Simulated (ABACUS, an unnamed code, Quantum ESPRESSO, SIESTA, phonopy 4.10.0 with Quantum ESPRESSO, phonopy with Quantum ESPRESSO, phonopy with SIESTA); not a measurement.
## MgBe (Pm-3m): zone-centre modes from displaced atoms

Is this structure of MgBe (Pm-3m) stable at the zone centre, and do the programs agree?

Method: DFT PBEsol, plane waves, GBRV ultrasoft pseudopotentials (first level), in Quantum ESPRESSO 7.5.

The structure was built from a prototype and need not be the compound's stable phase.

## Step 1: The structure

The structure is cubic, space group Pm-3m (No. 221). Conventional cell: a = 3.088 Å, b = 3.088 Å, c = 3.088 Å, α = 90.00°, β = 90.00°, γ = 90.00°. Nearest to Be lie 8 Mg at 2.67 Å. Nearest to Mg lie 8 Be at 2.67 Å. Farther neighbours are not listed.

## Step 2: A first look

A cheap run with smearing and empty bands tells whether the crystal has a gap, which sets the smearing width and the k meshes later on.

This step: DFT PBEsol, scalar-relativistic, plane waves, PAW; PAW set soft_1 (unnamed code).

input.yaml

```yaml
crystal:
  lattice:
    - [3.08812662, 0.0, 0.0]
    - [0.0, 3.08812662, 0.0]
    - [0.0, 0.0, 3.08812662]
  atoms:
    - { symbol: Be, position: [0.0, 0.0, 0.0] }
    - { symbol: Mg, position: [0.5, 0.5, 0.5] }
kpoints:
  mp_grid: { grid: [6, 6, 6] }
hamiltonian:
  xc: pbesol
  pseudopotentials: { kind: paw, paw: { folder: soft_1 }, xc_functional: pbe }
scf:
  occupations: { method: gaussian, width: 0.1 }
output:
  forces: true
  stress: true
  eigenvalues: true
```

Command:

```bash
dft run input.yaml --threads 2 --pin off --max-ram 5120MiB --backend cpu --events-out ev --progress --plain --runs-dir out
```

Numbers of over 12 decimals in the logs are rounded to 6 here.

What it wrote:

```text
Engine: dft, x86_64-unknown-linux-gnu
Pseudopotentials: kind: paw
Pseudopotential: Be, paw, valence charge 2, recommended cutoff 420 eV (normal), soft_1/Be.paw
Pseudopotential: Mg, paw, valence charge 10, recommended cutoff 420 eV (normal), soft_1/Mg.paw
Functional definition: PBEsol
  exchange = pbesol_x
  correlation = pbesol_c
Crystal: 2 atoms, lattice volume = 29.450 Å³
Basis set: ecut = 420 eV, 587 PW (Γ), exchange–correlation on 48×48×48 points (8 copies of the dense FFT grid, shifted against one another)
Bands: 10, of which v1, the nominal top of the filled ones, is band 6 counted from 1 (5 counted from 0)
Symmetry: 48 space group operations
Space group: Pm-3m (ITA 221), of the structure as read, at distance tolerance 3.1e-5 Å
k-points: 20 of 216
Non-local potential: Be, projectors of the file, l = 0: 2, l = 1: 2, l = 2: 1
Non-local potential: Mg, projectors of the file, l = 0: 3, l = 1: 2, l = 2: 1
[...]
E_smearing   = -0.004535  (= −TS)
  E_closure    = -0.000000  (closes the sum)
  Σ components = -2001.646172   (vs F -2001.646172, Δ=0.00e0)
--- Forces (eV/Å), atoms counted from 1 ---
  atom   1  Be    -0.00000000     0.00000000    -0.00000000
  atom   2  Mg     0.00000000    -0.00000000     0.00000000
  max |Σ_I F_I| component: 2.51e-29 eV/Å
--- Stress (GPa, compression-positive) ---
       -1.569250       0.000000       0.000000
        0.000000      -1.569250       0.000000
        0.000000       0.000000      -1.569250
  P = ⅓ Tr σ = -1.5692 GPa (-15.692 kbar)
--- Band table (eV; the first three rows and the last of 20) ---
  k-point 0: bands = ["-68.6140", "-35.5448", "-35.5448", "-35.5448", "-1.8881", "10.4542", "10.4542", "10.4542", "12.6504", "12.6504"]
  k-point 1: bands = ["-68.6136", "-35.5515", "-35.5443", "-35.5443", "-1.4883", "7.5561", "10.7607", "10.7607", "13.0786", "15.3419"]
  k-point 2: bands = ["-68.6128", "-35.5648", "-35.5431", "-35.5431", "-0.3009", "4.2928", "11.5580", "11.5580", "14.3464", "17.1383"]
  k-point 19: bands = ["-68.6091", "-35.5657", "-35.5657", "-35.5657", "6.7277", "6.7277", "6.7277", "9.5045", "9.5045", "9.5045"]
[key lines of the parts left out:]
SCF converged after 6 iterations
Free energy (F): -2001.646172 eV
Fermi energy:    6.636126 eV
```

It took 3.3 s on 2 threads of Intel Xeon Platinum 8223CL at 3.00GHz (Skylake/Cascade Lake), shared host; peak memory 0.32 GiB.

Numbers from this step:

| Quantity | Value |
| --- | --- |
| pressure | -1.569 GPa |
| volume per atom | 14.72 Å³ |
| gap on the k-mesh | 0 eV |

No gap opens on this mesh, so smearing is kept; the start stands at -1.6 GPa.

## Step 3: The level's own cell, ABACUS PBEsol

A level has its own equilibrium cell, which is sought here; levels that aren't relaxed below take the first one's cell. Plane waves with PseudoDojo NC potentials: the basis doesn't move with the atoms and converges with the cutoff.

This step: DFT PBEsol, scalar-relativistic, plane waves, PseudoDojo norm-conserving pseudopotentials (ABACUS 3.10.1).

relax.py

```python
import os
import numpy as np
from ase.io import read, write
import re
import subprocess
from ase.calculators.calculator import Calculator, all_changes
from ase.data import atomic_masses, atomic_numbers
from ase.units import Bohr, GPa
from ase.constraints import FixSymmetry
from ase.optimize import BFGS
from ase.filters import FrechetCellFilter

INPUT = """INPUT_PARAMETERS
calculation scf
basis_type pw
dft_functional pbesol
ecutwfc 92.0
pseudo_dir ../pseudo
smearing_method fd
smearing_sigma 0.00735
scf_thr 1e-10
scf_nmax 200
mixing_type broyden
mixing_beta 0.5
symmetry 1
cal_force 1
cal_stress 1
"""
KPT = "K_POINTS\n0\nGamma\n14 14 14 0 0 0\n"


class Abacus(Calculator):
    implemented_properties = ['energy', 'free_energy', 'forces', 'stress']

    def calculate(self, atoms=None, properties=None, system_changes=all_changes):
        super().calculate(atoms, properties, system_changes)
        a, d = self.atoms, self.directory
        elements = list(dict.fromkeys(a.symbols))
        stru = 'ATOMIC_SPECIES\n' + ''.join(f'{e} {atomic_masses[atomic_numbers[e]]:.4f} {e}.upf\n' for e in elements)
        stru += f'\nLATTICE_CONSTANT\n{1 / Bohr:.10f}\n\nLATTICE_VECTORS\n' + ''.join('%.10f %.10f %.10f\n' % tuple(v) for v in a.cell)
        stru += '\nATOMIC_POSITIONS\nDirect\n'
        for e in elements:
            x = a.get_scaled_positions(wrap=False)[a.symbols == e]
            stru += f'\n{e}\n0.0\n{len(x)}\n' + ''.join('%.10f %.10f %.10f 1 1 1\n' % tuple(v) for v in x)
        os.makedirs(d, exist_ok=True)
        for name, text in (('INPUT', INPUT), ('KPT', KPT), ('STRU', stru)):
            open(f'{d}/{name}', 'w').write(text)
        subprocess.run('abacus > abacus.out', shell=True, cwd=d, check=True)
        log = open(f'{d}/OUT.ABACUS/running_scf.log').read()
        if 'convergence has not been achieved' in log:
            raise RuntimeError('SCF not converged')
        rows = lambda head, n, k: np.array([l.split()[-3:] for l in log.split(head)[-1].split('\n') if len(l.split()) == k and re.search(r'\d\.\d', l)][:n], float)
        self.results['energy'] = self.results['free_energy'] = float(re.findall(r'!FINAL_ETOT_IS\s+(\S+)', log)[-1])
        self.results['forces'] = rows('TOTAL-FORCE (eV/Angstrom)', len(a), 4)
        if 'TOTAL-STRESS' in log:
            self.results['stress'] = -rows('TOTAL-STRESS (KBAR)', 3, 3).flat[[0, 4, 8, 5, 2, 1]] * 0.1 * GPa


def calculator(label):
    return Abacus(directory=label)

atoms = read('POSCAR')
atoms.set_constraint(FixSymmetry(atoms, symprec=1e-3))
atoms.calc = calculator('relax')
opt = BFGS(FrechetCellFilter(atoms), trajectory='relax.traj')
if not opt.run(fmax=0.002, steps=80):
    raise RuntimeError('relaxation not converged')
print('cell', atoms.cell.cellpar().round(4), 'volume per atom', round(atoms.get_volume() / len(atoms), 4))
```

POSCAR

```
Be Mg
 1.0000000000000000
     3.0881266200000002    0.0000000000000000    0.0000000000000000
     0.0000000000000000    3.0881266200000002    0.0000000000000000
     0.0000000000000000    0.0000000000000000    3.0881266200000002
 Be  Mg 
   1   1
Direct
  0.0000000000000000  0.0000000000000000  0.0000000000000000
  0.5000000000000000  0.5000000000000000  0.5000000000000000
```

Command:

```bash
OMP_NUM_THREADS=2 python relax.py
```

What it wrote:

```text
Info: Local MPI proc number: 1,OpenMP thread number: 2,Total thread number: 2,Local thread limit: 72
Info: Local MPI proc number: 1,OpenMP thread number: 2,Total thread number: 2,Local thread limit: 72
Info: Local MPI proc number: 1,OpenMP thread number: 2,Total thread number: 2,Local thread limit: 72
```

The run was cut off at its time limit.

The time allotted to this level ran out, so this level gives no phonons.

## Step 4: The level's own cell, Quantum ESPRESSO PBEsol

A level has its own equilibrium cell, which is sought here; levels that aren't relaxed below take the first one's cell. Plane waves with GBRV ultrasoft potentials: the basis doesn't move with the atoms and converges with the cutoff.

This step: DFT PBEsol, plane waves, GBRV ultrasoft pseudopotentials (Quantum ESPRESSO 7.5).

relax.py

```python
import os
import numpy as np
from ase.io import read, write
from ase.calculators.espresso import Espresso, EspressoProfile
from ase.constraints import FixSymmetry
from ase.optimize import BFGS
from ase.filters import FrechetCellFilter

def calculator(label):
    return Espresso(profile=EspressoProfile(command='mpirun -n 2 pw.x -nk 2', pseudo_dir=os.path.abspath('pseudo')), directory=label,
                    pseudopotentials={'Be': 'Be.upf', 'Mg': 'Mg.upf'}, kpts=(14, 14, 14),
                    input_data=dict(ecutwfc=61.0, ecutrho=366.0, occupations='smearing', smearing='fd', degauss=0.00735, conv_thr=1e-10,
                                    mixing_beta=0.7, electron_maxstep=200, tprnfor=True, tstress=True))

atoms = read('POSCAR')
atoms.set_constraint(FixSymmetry(atoms, symprec=1e-3))
atoms.calc = calculator('relax')
opt = BFGS(FrechetCellFilter(atoms), trajectory='relax.traj')
if not opt.run(fmax=0.002, steps=80):
    raise RuntimeError('relaxation not converged')
print('cell', atoms.cell.cellpar().round(4), 'volume per atom', round(atoms.get_volume() / len(atoms), 4))
```

POSCAR is that of step 3.

Command:

```bash
python relax.py
```

What it wrote:

```text
[clock times left out]
Step          Energy          fmax
BFGS:    0    -2083.854071        0.093233
BFGS:    1    -2083.854417        0.082253
BFGS:    2    -2083.855602        0.001050
cell [ 3.0707  3.0707  3.0707 90.     90.     90.    ] volume per atom 14.4773
```

The steps of the relaxation:

```csv
step,energy less that of the first step (eV),volume (Å³)
1,0.0000,29.45
2,-0.0003,29.39
3,-0.0015,28.95
```

```csv
"conventional cell, symmetrised",before,after,change
a (Å),3.088,3.071,-0.6 %
b (Å),3.088,3.071,-0.6 %
c (Å),3.088,3.071,-0.6 %
volume (Å³/atom),14.72,14.48,-1.7 %
```

Final coordinates:

```xyz
2
Lattice="3.0707 0.0000 0.0000 0.0000 3.0707 0.0000 0.0000 0.0000 3.0707" Properties=species:S:1:pos:R:3 pbc="T T T"
Be    0.0000    0.0000    0.0000
Mg    1.5354    1.5354    1.5354
```

Numbers from this step:

```
volume per atom : 14.48 Å³
```

The cutoff is raised for this step, since the stress converges more slowly than the forces and a low one would shrink the cell.

## Step 5: Displaced cells, Quantum ESPRESSO PBEsol (own cell)

At the zone centre all cells move alike, so single atoms of the unit cell are moved, by 0.02 Å along the few directions that symmetry leaves unlike.

forces.py

```python
import os
import numpy as np
from ase.io import read, write
from ase.calculators.espresso import Espresso, EspressoProfile
from glob import glob

def calculator(label):
    return Espresso(profile=EspressoProfile(command='mpirun -n 2 pw.x -nk 2', pseudo_dir=os.path.abspath('pseudo')), directory=label,
                    pseudopotentials={'Be': 'Be.upf', 'Mg': 'Mg.upf'}, kpts=(14, 14, 14),
                    input_data=dict(ecutwfc=45.0, ecutrho=270.0, occupations='smearing', smearing='fd', degauss=0.00735, conv_thr=1e-10,
                                    mixing_beta=0.7, electron_maxstep=200, tprnfor=True, tstress=False))

forces = []
for name in sorted(glob('POSCAR-*')):
    atoms = read(name, format='vasp')
    atoms.calc = calculator(name.replace('POSCAR', 'disp'))
    forces.append(atoms.get_forces())
    print(name, 'energy', round(atoms.get_potential_energy(), 6), 'eV  largest force', round(float(abs(forces[-1]).max()), 5), 'eV/A', flush=True)
np.save('forces.npy', np.array(forces))
```

POSCAR

```
Be Mg
 1.0000000000000000
     3.0707140999999996    0.0000000000000000    0.0000000000000000
     0.0000000000000000    3.0707140999999996    0.0000000000000000
     0.0000000000000000    0.0000000000000000    3.0707140999999996
 Be  Mg 
   1   1
Direct
  0.0000000000000000  0.0000000000000000  0.0000000000000000
  0.4999999999999999  0.4999999999999999  0.4999999999999999
```

displace.py

```python
import phonopy
from phonopy.interface.calculator import read_crystal_structure, write_supercells_with_displacements

cell, info = read_crystal_structure('POSCAR', interface_mode='vasp')
ph = phonopy.Phonopy(cell, supercell_matrix=[1, 1, 1], primitive_matrix='P')
ph.generate_displacements(distance=0.02)
write_supercells_with_displacements('vasp', ph.supercell, ph.supercells_with_displacements)
ph.save('phonopy_disp.yaml')
print(len(ph.supercells_with_displacements), 'displaced supercells of', len(ph.supercell), 'atoms')
```

Command:

```bash
python displace.py
python forces.py
```

What it wrote:

```text
POSCAR-001 energy -2083.851541 eV  largest force 0.07739 eV/A
POSCAR-002 energy -2083.851538 eV  largest force 0.07753 eV/A
```

The largest force component is 0.078 eV/Å. The forces are taken at 45 Ry, well under the cutoff of the relaxation, so they carry a larger basis error.

## Step 6: From forces to phonons, Quantum ESPRESSO PBEsol (own cell)

Forces over shifts give the constants, symmetry fills in the rest, and the drift of the forces is removed so that the acoustic modes vanish at Γ.

phonons.py

```python
import numpy as np
import phonopy

ph = phonopy.load('phonopy_disp.yaml', produce_fc=False, is_nac=False)
f = np.load('forces.npy')
ph.forces = f - f.mean(axis=1, keepdims=True)
ph.produce_force_constants()
ph.symmetrize_force_constants()
ph.run_qpoints([[0, 0, 0]])
print('THz', np.round(ph.qpoints.frequencies[0], 3))
ph.set_irreps([0, 0, 0], degeneracy_tolerance=0.05)
ph.show_irreps()
```

Command:

```bash
python phonons.py
```

What it wrote:

```text
THz [ 0.     0.     0.    11.999 11.999 11.999]

-------------------------------
  Irreducible representations
-------------------------------
q-point: [0. 0. 0.]
Point group: m-3m
Point group at q-point: m-3m

Original rotation matrices:

     1         2         3         4         5         6
 --------  --------  --------  --------  --------  --------
  1  0  0  -1  0  0   0 -1  0   0  1  0  -1  0  0   1  0  0
  0  1  0   0 -1  0   1  0  0  -1  0  0   0 -1  0   0  1  0
  0  0  1   0  0 -1   0  0  1   0  0 -1   0  0  1   0  0 -1

     7         8         9        10        11        12
 --------  --------  --------  --------  --------  --------
  0  1  0   0 -1  0   1  0  0  -1  0  0   0 -1  0   0  1  0
 -1  0  0   1  0  0   0 -1  0   0  1  0  -1  0  0   1  0  0
  0  0  1   0  0 -1   0  0 -1   0  0  1   0  0 -1   0  0  1

    13        14        15        16        17        18
 --------  --------  --------  --------  --------  --------
 -1  0  0   1  0  0   0  1  0   0 -1  0   0  0  1   0  0 -1
  0  1  0   0 -1  0   1  0  0  -1  0  0   1  0  0  -1  0  0
  0  0 -1   0  0  1   0  0 -1   0  0  1   0  1  0   0 -1  0

    19        20        21        22        23        24
 --------  --------  --------  --------  --------  --------
  0  0  1   0  0 -1   0  0  1   0  0 -1   0  0  1   0  0 -1
  0 -1  0   0  1  0  -1  0  0   1  0  0   0  1  0   0 -1  0
  1  0  0  -1  0  0   0 -1  0   0  1  0  -1  0  0   1  0  0

    25        26        27        28        29        30
 --------  --------  --------  --------  --------  --------
  0  0 -1   0  0  1   0  0 -1   0  0  1   0  0 -1   0  0  1
  1  0  0  -1  0  0   0 -1  0   0  1  0  -1  0  0   1  0  0
  0 -1  0   0  1  0  -1  0  0   1  0  0   0  1  0   0 -1  0

    31        32        33        34        35        36
 --------  --------  --------  --------  --------  --------
  0  0 -1   0  0  1   0  1  0   0 -1  0   1  0  0  -1  0  0
[...]
37        38        39        40        41        42
 --------  --------  --------  --------  --------  --------
[...]
43        44        45        46        47        48
 --------  --------  --------  --------  --------  --------
[...]
Transformation matrix:

 1.000  0.000  0.000
 0.000  1.000  0.000
 0.000  0.000  1.000

Rotation matrices after transformation matrix:

     E         i        C4        S4       C4^2       sgh
 --------  --------  --------  --------  --------  --------
[...]
C4        S4       C4^2       sgh       C2        sgd
 --------  --------  --------  --------  --------  --------
[...]
C4^2       sgh       C2        sgd       C3        S6
 --------  --------  --------  --------  --------  --------
[...]
C2        sgd       C3        S6        C4        S4
 --------  --------  --------  --------  --------  --------
[...]
C3        S6        C2        sgd       C3        S6
 --------  --------  --------  --------  --------  --------
[...]
C4        S4        C3        S6        C4        S4
 --------  --------  --------  --------  --------  --------
[...]
0  1  0   0 -1  0   0  0  1   0  0 -1   0  0  1   0  0 -1
  1  0  0  -1  0  0   1  0  0  -1  0  0   0 -1  0   0  1  0

    C3        S6        C2        sgd       C3        S6
 --------  --------  --------  --------  --------  --------
  0 -1  0   0  1  0  -1  0  0   1  0  0   0 -1  0   0  1  0
  0  0  1   0  0 -1   0  0  1   0  0 -1   0  0 -1   0  0  1
 -1  0  0   1  0  0   0  1  0   0 -1  0   1  0  0  -1  0  0

    C2        sgd       C3        S6        C4        S4
 --------  --------  --------  --------  --------  --------
 -1  0  0   1  0  0   0  1  0   0 -1  0   1  0  0  -1  0  0
  0  0 -1   0  0  1   0  0 -1   0  0  1   0  0 -1   0  0  1
  0 -1  0   0  1  0  -1  0  0   1  0  0   0  1  0   0 -1  0

Character table:

  1 (   0.000): T1u
    ( 3,   0.0) ( 3, 180.0) ( 1,   0.0) ( 1, 180.0) ( 1, 180.0) ( 1,   0.0)
    ( 1,   0.0) ( 1, 180.0) ( 1, 180.0) ( 1,   0.0) ( 1, 180.0) ( 1,   0.0)
    ( 1, 180.0) ( 1,   0.0) ( 1, 180.0) ( 1,   0.0) ( 0,   0.0) ( 0,   0.0)
    ( 1, 180.0) ( 1,   0.0) ( 0,   0.0) ( 0,   0.0) ( 1,   0.0) ( 1, 180.0)
    ( 0,   0.0) ( 0,   0.0) ( 1, 180.0) ( 1,   0.0) ( 0,   0.0) ( 0,   0.0)
    ( 1,   0.0) ( 1, 180.0) ( 0,   0.0) ( 0,   0.0) ( 1,   0.0) ( 1, 180.0)
    ( 0,   0.0) ( 0,   0.0) ( 1, 180.0) ( 1,   0.0) ( 0,   0.0) ( 0,   0.0)
    ( 1, 180.0) ( 1,   0.0) ( 0,   0.0) ( 0,   0.0) ( 1,   0.0) ( 1, 180.0)

  4 (  11.999): T1u
    ( 3,   0.0) ( 3, 180.0) ( 1,   0.0) ( 1, 180.0) ( 1, 180.0) ( 1,   0.0)
    ( 1,   0.0) ( 1, 180.0) ( 1, 180.0) ( 1,   0.0) ( 1, 180.0) ( 1,   0.0)
    ( 1, 180.0) ( 1,   0.0) ( 1, 180.0) ( 1,   0.0) ( 0,   0.0) ( 0,   0.0)
    ( 1, 180.0) ( 1,   0.0) ( 0,   0.0) ( 0,   0.0) ( 1,   0.0) ( 1, 180.0)
    ( 0,   0.0) ( 0,   0.0) ( 1, 180.0) ( 1,   0.0) ( 0,   0.0) ( 0,   0.0)
    ( 1,   0.0) ( 1, 180.0) ( 0,   0.0) ( 0,   0.0) ( 1,   0.0) ( 1, 180.0)
    ( 0,   0.0) ( 0,   0.0) ( 1, 180.0) ( 1,   0.0) ( 0,   0.0) ( 0,   0.0)
    ( 1, 180.0) ( 1,   0.0) ( 0,   0.0) ( 0,   0.0) ( 1,   0.0) ( 1, 180.0)
```

Numbers from this step:

* highest optical zone-centre mode (no LO-TO term): 400.2 cm⁻¹
* lowest optical zone-centre mode: 400.2 cm⁻¹

No LO-TO term; unit eigenvectors of the mass-weighted matrix. Modes at Γ, with each element's share of the kinetic energy:

```csv
mode,frequency (cm⁻¹),symmetry,Be %,Mg %
1,0.0,T1u,27,73
2,0.0,T1u,27,73
3,0.0,T1u,27,73
4,400.2,T1u,73,27
5,400.2,T1u,73,27
6,400.2,T1u,73,27
```

Displacements in mode 6 (400.2 cm⁻¹), the largest set to 1:
```
Be1  0.00  0.00  1.00
Mg2  0.00  0.00 -0.37
```

The lowest optical mode at Γ lies at 400 cm⁻¹.

(Continued in part 2 of 2.)

[Host names and launcher messages were left out of these logs when they were recorded.]

[Logs are printed without paths, hosts, clocks, repeated set-up lines and the standing remarks that a program may print on its own settings, such as how far it seeks lower states.]

[Hosts, paths, dates, database ids (printed as entryN), source tags and the programs' standing remarks are cut or masked in the printed files.]
